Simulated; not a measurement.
## Al(110) / 2 × (2 Ir(110), 2 Al(110)) / Al(110): do interface resistances add?

Do coherent reflections add up in Al(110) / 2 × (2 Ir(110), 2 Al(110)) / Al(110)?

Main program and level: unnamed code; plane-wave DFT, PBE, PAW files; ballistic transport by layer matching (Landauer), zero bias, in the first sound run; inputs show where later runs differ.

## Step 1: The structure

The cell holds 18 atoms: 14 Al and 4 Ir. Cell: a = 2.862 Å, b = 4.048 Å, c = 24.921 Å, α = 90.0°, β = 90.0°, γ = 90.0°. It derives from Al and Ir. Regions: lead, 12 atoms (12 Al); films, 6 atoms (4 Ir and 2 Al). The structure is stacked along c, and the current runs across the ab planes.

## Step 2: With 2 films

The film is laid into the lead at the lead's in-plane lattice, and the cell closes on the lead's own image. The mesh across the current, 26×18, is finer than the density's, because channels open and close sharply across the zone. Energies from -1 to 1 eV in steps of 0.036 eV cover the slope of the Fermi function at 300 K, so the program can form a conductance.

Contents of input.yaml:

```yaml
crystal:
  lattice:
    - [2.862347037, 0.0, 0.0]
    - [0.0, 4.04797, 0.0]
    - [0.0, 0.0, 24.9210461739]
  atoms:
    - { symbol: Al, position: [0.0, 0.0, 0.0287141541] }
    - { symbol: Al, position: [0.5, 0.5, 0.0861424622] }
    - { symbol: Al, position: [0.0, 0.0, 0.1435707703] }
    - { symbol: Al, position: [0.5, 0.5, 0.2009990784] }
    - { symbol: Al, position: [0.0, 0.0, 0.2584273866] }
    - { symbol: Al, position: [0.5, 0.5, 0.3158556947] }
    - { symbol: Ir, position: [0.0, 0.0, 0.3690703095] }
    - { symbol: Ir, position: [0.5, 0.5, 0.4180712311] }
    - { symbol: Al, position: [0.0, 0.0, 0.4712858459] }
    - { symbol: Al, position: [0.5, 0.5, 0.5287141541] }
    - { symbol: Ir, position: [0.0, 0.0, 0.5819287689] }
    - { symbol: Ir, position: [0.5, 0.5, 0.6309296905] }
    - { symbol: Al, position: [0.0, 0.0, 0.6841443053] }
    - { symbol: Al, position: [0.5, 0.5, 0.7415726134] }
    - { symbol: Al, position: [0.0, 0.0, 0.7990009216] }
    - { symbol: Al, position: [0.5, 0.5, 0.8564292297] }
    - { symbol: Al, position: [0.0, 0.0, 0.9138575378] }
    - { symbol: Al, position: [0.5, 0.5, 0.9712858459] }
kpoints:
  mp_grid: { grid: [13, 9, 1] }
hamiltonian:
  xc: pbe
scf:
  occupations: { method: fermi_dirac, width: 0.1 }
output:
  transmission: { leads: [[0, 1]], kmesh: [26, 18], e_range: [-1.0, 1.0], de: 0.036 }
  write_potential: true
  write_density: true
  volumetric_format: npy
  elf: true
```

Run with:

```console
$ dft run input.yaml --threads 4 --pin off --max-ram 8192MiB --backend cpu --events-out ev --progress --plain --runs-dir out
```

Numbers of over 12 decimals in the logs are rounded to 6 here.

Output:

```text
Engine: dft, aarch64-unknown-linux-gnu
Pseudopotentials: kind: paw
Pseudopotential: Al, paw, valence charge 3, recommended cutoff 420 eV (normal), Al.paw
Pseudopotential: Ir, paw, valence charge 17, recommended cutoff 420 eV (normal), Ir.paw
Functional definition: PBE
  parameter kappa = 0.804
  parameter beta = 0.066725
  exchange = pbe_x(kappa = kappa, mu = beta*pi^2/3)
  correlation = pbe_c(beta = beta)
Crystal: 18 atoms, lattice volume = 288.753 Å³
Basis set: ecut = 420 eV, 5671 PW (Γ)
Bands: 73, of which v1, the nominal top of the filled ones, is band 55 counted from 1 (54 counted from 0)
Symmetry: 8 space group operations
Space group: Pmmn (ITA 59), of the structure as read, at distance tolerance 6.6e-5 Å
k-points: 35 of 117
Non-local potential: Al, projectors of the file, l = 0: 2, l = 1: 2, l = 2: 1
Non-local potential: Ir, projectors of the file, l = 0: 3, l = 1: 2, l = 2: 2, l = 3: 1
PAW form: soft (Blöchl's): semilocal exchange-correlation on the pseudo side does not see the compensation charge
PAW one-centre angular grid: Al, 110 points (default); XC on 64 Gauss nodes
PAW one-centre angular grid: Ir, 590 points (default); XC on 64 Gauss nodes
Initial density: superposition of atomic densities (neutral atoms: chi_scale 0, normalization atom), corrected by the library's trained network
Initial wavefunctions: pseudopotential atomic-orbital guess
Functional: x = pbe(κ = 0.804, μ = 0.219515), c = pbe(β = 0.066725)
SCF iter   1: F=—  HF=-55269.596580 eV  |F-HF|=—  |Δ(HF+E_count)|=         —  Δρ=5.14e-3  dr2=1.68e-1  ethr=1.77e-3  ⟨swp⟩=7.3  Hψ=10764  notcnv=0  defer=20
preconditioner: auto → Kerker (q_TF=auto, 2.323 Å⁻¹)  [metal: Δε(μ)=0.018 eV  Ē_g=6.330 eV  σ=0.100 eV  W_gap=0.05  n_scr=58 (ndim 8)  ℏωp=19.3 eV  f_vac=0.000  D(μ)=8.73/eV (n_scr^D=58)]
SCF iter   2: F=—  HF=-55269.589622 eV  |F-HF|=—  |Δ(HF+E_count)|=   6.96e-3  Δρ=2.73e-3  dr2=4.74e-2  ethr=1.53e-4  ⟨swp⟩=1.0  Hψ=2940  notcnv=0  defer=30
SCF iter   3: F=—  HF=-55269.586392 eV  |F-HF|=—  |Δ(HF+E_count)|=   3.23e-3  Δρ=4.65e-4  dr2=2.72e-3  ethr=4.31e-5  ⟨swp⟩=1.9  Hψ=2919  notcnv=0  defer=30
SCF iter   4: F=—  HF=-55269.586318 eV  |F-HF|=—  |Δ(HF+E_count)|=   7.41e-5  Δρ=2.06e-4  dr2=3.73e-4  ethr=2.48e-6  ⟨swp⟩=1.7  Hψ=3129  notcnv=0  defer=30
SCF iter   5: F=—  HF=-55269.586279 eV  |F-HF|=—  |Δ(HF+E_count)|=   3.85e-5  Δρ=5.13e-5  dr2=2.25e-5  ethr=3.39e-7  ⟨swp⟩=1.2  Hψ=2489  notcnv=0  defer=30
SCF iter   6: F=—  HF=-55269.586297 eV  |F-HF|=—  |Δ(HF+E_count)|=   1.82e-5  Δρ=9.01e-6  dr2=5.96e-7  ethr=2.05e-8  ⟨swp⟩=2.0  Hψ=3105  notcnv=0  defer=30
SCF iter   7: F=-55269.586297 eV  HF=-55269.586297 eV  |F-HF|=4.64e-8  |Δ(HF+E_count)|=   2.82e-8  Δρ=1.27e-6  dr2=4.84e-8  ethr=9.09e-11  ⟨swp⟩=8.4  Hψ=7277  notcnv=0
SCF 1 converged in 7 iterations: F = -55269.586297 eV  dr2 = 4.84e-8
  greatest PAW one-centre occupation: 1.000 electrons in one spin orbital (limit 2), on the Ir atom at site 10 (counted from 0), in its partial waves of l = 0
transmission: 518 of 5180 steps passed
transmission: 1036 of 5180 steps passed
[...]
transmission: 5180 of 5180 steps passed
SCF converged after 7 iterations
Free energy (F): -55269.586297 eV
Harris-Foulkes:  -55269.586297 eV  (|F-HF|=4.64e-8)
Internal energy: -55269.294163 eV  (E = F + TS)
E sigma→0 (E₀):  -55269.440230 eV
Entropy (-TS):   -0.292135 eV (-16.230 meV/atom)
Fermi energy:    11.165993 eV
--- Per-component energies (eV) ---
  E_band       = -987.299479
  E_kinetic    = 2809.386229
  E_local      = -49459.020078  (includes V_loc(G=0)·N_el)
  E_nonlocal   = 432.372879
  E_hartree    = 23906.563202
  E_xc         = -1627.085878
  E_vxc        = -1604.372063  (∫ρ·V_xc dr)
  E_paw        = -43436.016512  (= ΣΔE_a)
  E_vpaw       = -978.730780  (= ΣTr[D̂ρ^β])
  E_aug_tail   = 0.000226  (compensation charges beyond the density's cutoff)
  E_ewald      = 12104.505769
  E_smearing   = -0.292135  (= −TS)
  E_closure    = 0.000000  (closes the sum)
  Σ components = -55269.586297   (vs F -55269.586297, Δ=0.00e0)
--- Band table (eV; the first three rows and the last of 35) ---
  k-point 0: bands = [... 51 lower, 10.2595, 10.3949, 10.9893, 11.1008, 11.6340, 11.6464, 11.6728, 11.7118, ... 14 higher]
  k-point 1: bands = [... 51 lower, 10.7971, 10.9299, 11.0681, 11.1923, 11.6266, 11.6289, 11.6294, 12.1863, ... 14 higher]
  k-point 2: bands = [... 51 lower, 10.5905, 10.7337, 10.9582, 11.1933, 11.5730, 11.6021, 11.9603, 13.0473, ... 14 higher]
  k-point 34: bands = [... 51 lower, 9.4917, 9.6542, 9.7070, 10.0574, 10.1278, 10.3780, 10.3985, 10.5988, ... 14 higher]
--- Transmission ---
  basis      : 101 plane waves across, 37 finite elements along
  points     : 140, standing for a mesh of 26 x 18
  filling    : by the input's occupations and mesh, since the crystals that have channels conduct as metals do. If one of these is a semiconductor, that mesh has misplaced its level
  energies   : 56 from -1.000000 to 0.980000 eV about the Fermi level, 0.036000 eV apart; the leads are filled to 0.000000 eV, and channels, transmission and decay are at 0.008000 eV
  crystal 0  : Al2, at the sites [0, 1], period 2.8623 Å, over 17.17 Å; its Hamiltonian steps by up to 10.8 meV
    offset         : up to 0.0000 Å between an atom of the period and one for which it stands
    filled         : 54.4 meV under the level at which it is neutral
    channels       : 2.185897e0 a spin
    conductance    : 1.4386e15 S/m² at 300 K; may be off by some 0.0 % by where its bands' edges are placed, 7.1 % from the k-mesh, 1.2 % from the distance to neutral
    slowest decay  : 0.0190 /Å at (0.5000, 0.4444)
  junction   : crystal 0 to crystal 0, -0.00 to 22.06 Å
    transmission   : 4.268962e-1 a spin
    conductance    : 2.8616e14 S/m² at 300 K (2.9747e14 on every other point, 2.8479e14 on every other energy)
    error estimate : 0.5 % from the energy spacing and 0.0 % from band edges of the leads and from resonances (wavevectors taken as independent; lower de), 10.4 % from the k-mesh, 7.7 % from the steps of its leads' Hamiltonians or their offsets (lay more layers), 1.0 % from the distance to neutral
    resistance     : 2.7995e-3 Ω µm² beyond half of each lead's own
```

Elapsed: 8.6 min, on 4 threads of Arm Neoverse V1, shared host; peak memory 1.1 GiB; 32 min of CPU time.

In the SCF lines HF is the Harris–Foulkes energy and dr2 the Hartree energy of the density residual, in eV; the loop may stop once dr2 is under the threshold and the program's other checks hold. Hψ counts applications of the Hamiltonian.

Numbers from this step:

- free energy: -55269.5863 eV
- energy at zero smearing: -55269.4402 eV
- Fermi energy: 11.17 eV
- cell area: 11.59 Å²
- step of the lead's potential: 10.8 meV
- ballistic conductance of the lead: 1.44e15 S/m²
- estimated errors of the lead's conductance: 0, 7.1, 1.2 % (band edges, k-mesh, distance from neutral)
- lead conductance per cell: 2.151 G₀
- conductance of the junction: 2.86e14 S/m²
- junction conductance per cell: 0.4279 G₀
- estimated errors of the junction's conductance: 0.5, 0, 10.4, 7.7, 1 % (energy step, band edges, k-mesh, leads' steps, distance from neutral)
- area resistance that the stack adds (contact term taken off, spin by spin): 2.800 fΩ m²

Per spin. Table of transmission, zone mean by energy, zero at the Fermi level:

energy (eV), transmission, zone mean and a bar from the least value:
```
   -1.000      0.836 #############################
   -0.964      0.852 ##############################
   -0.928      0.848 ##############################
   -0.856      0.840 #############################
   -0.784      0.789 ##########################
   -0.712      0.735 ######################
   -0.676      0.720 #####################
   -0.604      0.683 ##################
   -0.532      0.661 #################
   -0.460      0.618 ##############
   -0.388      0.585 ###########
   -0.316      0.526 #######
   -0.244      0.506 ######
   -0.172      0.471 ###
   -0.100      0.431 #
   -0.028      0.423 
    0.008      0.427 
    0.080      0.437 #
    0.152      0.440 #
    0.224      0.494 #####
    0.296      0.537 ########
    0.368      0.543 ########
    0.440      0.560 ##########
    0.512      0.585 ###########
    0.584      0.582 ###########
    0.656      0.590 ############
    0.692      0.601 ############
    0.764      0.618 ##############
    0.836      0.622 ##############
    0.908      0.660 #################
    0.980      0.677 ##################
```

Per spin. The open channels, zone mean, lead by energy, zero at the Fermi level:

```tsv
energy (eV)	open channels, zone mean, lead
-1.000	2.04
-0.892	2.09
-0.820	2.11
-0.712	2.10
-0.640	2.11
-0.532	2.08
-0.424	2.08
-0.352	2.06
-0.244	2.07
-0.136	2.06
-0.064	2.07
0.008	2.19
0.044	2.19
0.116	2.18
0.224	2.25
0.332	2.36
0.404	2.38
0.512	2.35
0.620	2.30
0.692	2.33
0.800	2.40
0.872	2.43
0.980	2.43
```

Transmission over k1 and k2. At 0.0080 eV from the Fermi level.

Ten even steps from '0' (0.00) to '9' (1.69):
```
00001111100011100011111000
01001232100255520012321001
73200121002555552001210023
96510000234555554320000156
99411003444556554443001149
54200100444467644440010024
00001300444469644440031000
00003200400099900040023000
00005505554488844555055000
00003200400099900040023000
00001300444469644440031000
54200100444467644440010024
99411003444556554443001149
96510000234555554320000156
73200121002555552001210023
01001232100255520012321001
00001111100011100011111000
00000000000000000000000000
```
Columns: k1 (b1) from -0.5 to 0.462; rows upwards: k2 (b2) from -0.5 to 0.444.

Open channels over k1 and k2. At 0.0080 eV from the Fermi level.

Ten even steps from '_' (0.00) to '@' (4.00):
```
______++++@@##++++++++++++++++++++++++++##@@++++____
__@@++++++::##++++++++++++++++++++++++++##::++++++@@
@@@@@@@@::::::++++++++++++++++++++++++++::::::@@@@@@
@@++@@####::::##++++++++++++++++++++++##::::####@@++
@@@@@@####::::##++++++++++++++++++++++##::::####@@@@
@@##::######::::++++++++++++++++++++++::::######::##
++####::####::::++++++##########++++++::::####::####
++++####::##::++##::::::######::::::##++::##::####++
++++++######++++######################++++######++++
++++####::##::++##::::::######::::::##++::##::####++
++####::####::::++++++##########++++++::::####::####
@@##::######::::++++++++++++++++++++++::::######::##
@@@@@@####::::##++++++++++++++++++++++##::::####@@@@
@@++@@####::::##++++++++++++++++++++++##::::####@@++
@@@@@@@@::::::++++++++++++++++++++++++++::::::@@@@@@
__@@++++++::##++++++++++++++++++++++++++##::++++++@@
______++++@@##++++++++++++++++++++++++++##@@++++____
________@@@@++++++++++++++++++++++++++++++@@@@______
```
Columns: k1 (b1) from -0.5 to 0.462; rows upwards: k2 (b2) from -0.5 to 0.444.

ELF in the ca plane at fractional y = 0.000, with atoms of Al and Ir within 0.2 Å of it. It is the smooth field of the valence electrons, not physical close to the nuclei.

Ten even steps from '0' (0.04) to '9' (0.67), each cell a mean:
```
00178872001788710027647989857400058659989657
33576675335766763246545888545521256546887545
88764457887544688754334444333455544334443333
88753247897423589753234444322356532234443222
89753347997433589853333443322456543334443323
66765567667655776555444666434543455445665444
00277773003777730037647999756510058558999656
12179971220799712128748958857401059659769757
```
Columns run along c (16.0 Å, from fractional 0.02 to 0.66 of the cell), rows up along a (2.9 Å). Atoms in or near the plane, at fractional coordinates: Al at (0.03, 0.00), Al at (0.14, 0.00), Al at (0.26, 0.00), Ir at (0.37, 0.00), Al at (0.47, 0.00), Ir at (0.58, 0.00).

Electrostatic potential energy in the ca plane at fractional y = 0.000, with atoms of Al and Ir within 0.2 Å of it. With pseudopotentials it is smooth inside the atoms' cores, unlike the true potential.

Values in eV, 5 rows by 16 columns, each cell a mean:
```
 -2   5   0  -3   7  -1  -3   8 -37 -29   3  -2   4 -18 -44   3
  2  11   8   3  12   7   3  12   0   3  11   2  11   6  -4  12
  9  13  12  10  13  11  10  13  11  11  13   9  13  12  10  13
 -3   9   5  -2  10   3  -1  11 -13  -7   8  -3   9  -1 -18   9
  1   4   0   0   6  -1  -1   6 -42 -34   1   2   3 -23 -50   1
```
Columns run along c (16.0 Å, from fractional 0.02 to 0.66 of the cell; values clipped at the 3rd and 97th percentile), rows up along a (2.9 Å). Atoms in or near the plane, at fractional coordinates: Al at (0.03, 0.00), Al at (0.14, 0.00), Al at (0.26, 0.00), Ir at (0.37, 0.00), Al at (0.47, 0.00), Ir at (0.58, 0.00).

Valence density in the ca plane at fractional y = 0.000, with atoms of Al and Ir within 0.2 Å of it. It is the smooth field of the valence electrons, not physical close to the nuclei.

Values in e/Å³, 5 rows by 16 columns, each cell a mean:
```
0.1 0.2 0.2 0.1 0.2 0.2 0.1 0.3 4.7 3.8 0.3 0.1 0.2 2.6 5.8 0.5
0.2 0.2 0.2 0.2 0.1 0.2 0.2 0.2 0.8 0.7 0.2 0.2 0.2 0.5 1.0 0.2
0.2 0.1 0.2 0.2 0.1 0.2 0.2 0.1 0.3 0.3 0.2 0.2 0.1 0.2 0.4 0.2
0.2 0.2 0.2 0.2 0.2 0.2 0.2 0.2 1.7 1.4 0.2 0.2 0.2 0.9 2.1 0.3
0.1 0.2 0.2 0.1 0.2 0.2 0.1 0.4 5.8 4.7 0.3 0.1 0.2 3.3 7.1 0.6
```
Columns run along c (16.0 Å, from fractional 0.02 to 0.66 of the cell), rows up along a (2.9 Å). Atoms in or near the plane, at fractional coordinates: Al at (0.03, 0.00), Al at (0.14, 0.00), Al at (0.26, 0.00), Ir at (0.37, 0.00), Al at (0.47, 0.00), Ir at (0.58, 0.00).

The lead's potential steps by 11 meV from period to period, small in itself. The program estimates the junction's conductance to 10 % from the k-mesh, 1 % from the leads' distance from neutral and 7.7 % from their steps.

By hand: 1/G − 1/G_lead = 1/0.2862 − 1/1.439 = 2.80 fΩ m² with G in 10¹⁵ S/m².

## Step 3: With 3 films, bilayers 3

The stack now holds 3 films; the k-mesh follows the cell, and the energies span -0.27 to 0.27 eV.

System of this step: Al(110) / 3 × (2 Ir(110), 2 Al(110)) / Al(110). The cell holds 22 atoms: 16 Al and 6 Ir. Its edges and angles: a = 2.862 Å, b = 4.048 Å, c = 30.226 Å, α = 90.0°, β = 90.0°, γ = 90.0°. It derives from Al and Ir. Regions: lead, 12 atoms (12 Al); films, 10 atoms (6 Ir and 4 Al). The structure is stacked along c, and the current runs across the ab planes.

Contents of input.yaml:

```yaml
crystal:
  lattice:
    - [2.862347037, 0.0, 0.0]
    - [0.0, 4.04797, 0.0]
    - [0.0, 0.0, 30.2257016683]
  atoms:
    - { symbol: Al, position: [0.0, 0.0, 0.0236747774] }
    - { symbol: Al, position: [0.5, 0.5, 0.0710243323] }
    - { symbol: Al, position: [0.0, 0.0, 0.1183738871] }
    - { symbol: Al, position: [0.5, 0.5, 0.1657234419] }
    - { symbol: Al, position: [0.0, 0.0, 0.2130729968] }
    - { symbol: Al, position: [0.5, 0.5, 0.2604225516] }
    - { symbol: Ir, position: [0.0, 0.0, 0.3042979226] }
    - { symbol: Ir, position: [0.5, 0.5, 0.3446991097] }
    - { symbol: Al, position: [0.0, 0.0, 0.3885744806] }
    - { symbol: Al, position: [0.5, 0.5, 0.4359240355] }
    - { symbol: Ir, position: [0.0, 0.0, 0.4797994064] }
    - { symbol: Ir, position: [0.5, 0.5, 0.5202005936] }
    - { symbol: Al, position: [0.0, 0.0, 0.5640759645] }
    - { symbol: Al, position: [0.5, 0.5, 0.6114255194] }
    - { symbol: Ir, position: [0.0, 0.0, 0.6553008903] }
    - { symbol: Ir, position: [0.5, 0.5, 0.6957020774] }
    - { symbol: Al, position: [0.0, 0.0, 0.7395774484] }
    - { symbol: Al, position: [0.5, 0.5, 0.7869270032] }
    - { symbol: Al, position: [0.0, 0.0, 0.8342765581] }
    - { symbol: Al, position: [0.5, 0.5, 0.8816261129] }
    - { symbol: Al, position: [0.0, 0.0, 0.9289756677] }
    - { symbol: Al, position: [0.5, 0.5, 0.9763252226] }
kpoints:
  mp_grid: { grid: [13, 9, 1] }
hamiltonian:
  xc: pbe
scf:
  occupations: { method: fermi_dirac, width: 0.1 }
output:
  transmission:
    leads: [[0, 1]]
    kmesh: [26, 18]
    e_range: [-0.27, 0.27]
    de: 0.036
  write_potential: true
  write_density: true
  volumetric_format: npy
```

Output:

```text
[...]
Crystal: 22 atoms, lattice volume = 350.216 Å³
Basis set: ecut = 420 eV, 6877 PW (Γ)
Bands: 97, of which v1, the nominal top of the filled ones, is band 75 counted from 1 (74 counted from 0)
Symmetry: 8 space group operations
[...]
k-points: 35 of 117
[...]
--- Transmission ---
  basis      : 101 plane waves across, 46 finite elements along
  points     : 140, standing for a mesh of 26 x 18
[...]
filled         : 46.4 meV under the level at which it is neutral
    channels       : 2.211538e0 a spin
[...]
slowest decay  : 0.0106 /Å at (0.5000, 0.4444)
  junction   : crystal 0 to crystal 0, -0.00 to 27.36 Å
    transmission   : 3.890715e-1 a spin
[...]
resistance     : 3.2708e-3 Ω µm² beyond half of each lead's own
[key lines of the parts left out:]
SCF converged after 8 iterations
Free energy (F): -80216.980807 eV
Fermi energy:    11.953098 eV
```

Wall time 5.3 min (4 threads); peak memory 1.5 GiB; 20 min of CPU time.

This step gave:

* free energy: -80216.9808 eV
* energy at zero smearing: -80216.8052 eV
* Fermi energy: 11.95 eV
* step of the lead's potential: 11.4 meV
* estimated errors of the lead's conductance: 0, 7, 0.8 % (band edges, k-mesh, distance from neutral)
* lead conductance per cell: 2.158 G₀
* conductance of the junction: 2.52e14 S/m²
* junction conductance per cell: 0.3773 G₀
* estimated errors of the junction's conductance: 0.3, 0, 13.8, 10.4, 2.6 % (energy step, band edges, k-mesh, leads' steps, distance from neutral)
* area resistance that the stack adds (contact term taken off, spin by spin): 3.271 fΩ m²

Per spin. The transmission, zone mean by energy, zero at the Fermi level:

```tsv
energy (eV)	transmission, zone mean
-0.270	0.383
-0.234	0.379
-0.198	0.372
-0.162	0.336
-0.126	0.327
-0.090	0.326
-0.054	0.347
-0.018	0.384
0.018	0.389
0.054	0.391
0.090	0.386
0.126	0.379
0.162	0.399
0.198	0.417
0.234	0.432
0.270	0.471
```

The conductance of the junction is 2.5e14 S/m², 12 % under the 2.9e14 S/m² of the last finished run, within the error estimates, leads' steps apart, of 10 and 14 %.

(Continued in part 2 of 2.)

[Logs are printed without paths, hosts, clocks, repeated set-up lines and the standing remarks that a program may print on its own settings, such as how far it seeks lower states.]

[Hosts, paths, dates, database ids (printed as entryN), source tags and the programs' standing remarks are cut or masked in the printed files.]
